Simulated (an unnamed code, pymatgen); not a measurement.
# From a powder pattern to the unit cell

A single-phase powder gives the lines below with neutrons of λ = 2.52 Å. Its formula is ScSI. Its calculated density is 4.25 g/cm³.

Calculated pattern (pymatgen): kinematic powder neutron diffraction, constant wavelength, bound coherent scattering lengths of natural elements, Lorentz factor 1/(sin² θ cos θ), nuclear scattering alone, no thermal factor. Listed are lines of intensity 1 or more between 0° and 120°.

2θ in degrees (relative intensity): 21.254 (6.1), 37.253 (100), 43.283 (5.5), 48.703 (34), 53.706 (44), 62.874 (73), 62.876 (82), 67.174 (3.2), 67.179 (17), 75.409 (65), 83.348 (23), 87.256 (47), 95.054 (46), 98.981 (2.2), 98.986 (46), 102.960 (29), 106.985 (25), 106.990 (1.4), 111.108 (3.6), 111.118 (30), 115.350 (27), 119.747 (21)

Q: What are the crystal system, the lattice parameters and the possible space groups?

The lines index on tetragonal axes, where 1/d² = (h² + k²)/a² + l²/c². Least squares over the listed lines gives 1/a² = 0.042836 and 1/c² = 0.021421 Å⁻².

```
 2θ (°)  1/d² obs  hkl  1/d² calc
 21.254   0.02142  001    0.02142
 37.253   0.06426  101    0.06426
 43.283   0.08567  110    0.08567
 48.703   0.10709  111    0.10709
 53.706   0.12852  102    0.12852
 62.874   0.17134  200    0.17134
 62.876   0.17135  112    0.17136
 67.174   0.19276  201    0.19276
 67.179   0.19279  003    0.19279
 75.409   0.23560  211    0.23560
 83.348   0.27846  113    0.27846
 87.256   0.29986  212    0.29986
 95.054   0.34269  220    0.34269
 98.981   0.36411  221    0.36411
 98.986   0.36413  203    0.36413
102.960   0.38557  104    0.38557
106.985   0.40694  301    0.40694
106.990   0.40697  213    0.40697
111.108   0.42836  310    0.42836
111.118   0.42841  114    0.42841
115.350   0.44978  311    0.44978
119.747   0.47121  302    0.47121
```

Cell: a = 4.8317 Å, c = 6.8325 Å; volume 159.5 Å³.

In the true structure no condition holds for general hkl: the lattice is primitive. Further conditions: hk0: h+k=2n (conditions on zones mark glide planes, those on rows screw axes). Absences alone leave P4/n and P4/nmm; intensities must choose among them.

Z = ρV/(1.6605 M) = 4.25 × 159.5/(1.6605 × 203.93) = 2.00, so Z = 2.

The pattern was computed from this structure, ScSI, P4/nmm (no. 129, origin choice 1):

```
site  atom    x    y       z
  2a     I  1/2  1/2       0
  2c    Sc  1/2    0  0.3254
  2b     S  1/2  1/2     1/2
```

A made-up structure: cell and coordinates come from a PBE relaxation of a made-up starting structure.

Run times and hardware (ScSI), all on 4 threads of AMD EPYC 9B45 (Zen 5), shared host:

| program | run | level | atoms | k-mesh | cutoff | wall time |
| --- | --- | --- | --- | --- | --- | --- |
| pymatgen | neutron powder pattern | – | – | – | – | 0.78 s |
| unnamed code | cell relaxation | PBE | 6 | 5×5×4 | 420 eV | 6.5 s |

[Logs are printed without paths, hosts, clocks, repeated set-up lines and the standing remarks that a program may print on its own settings, such as how far it seeks lower states.]

[A formula made up here can match a known compound.]
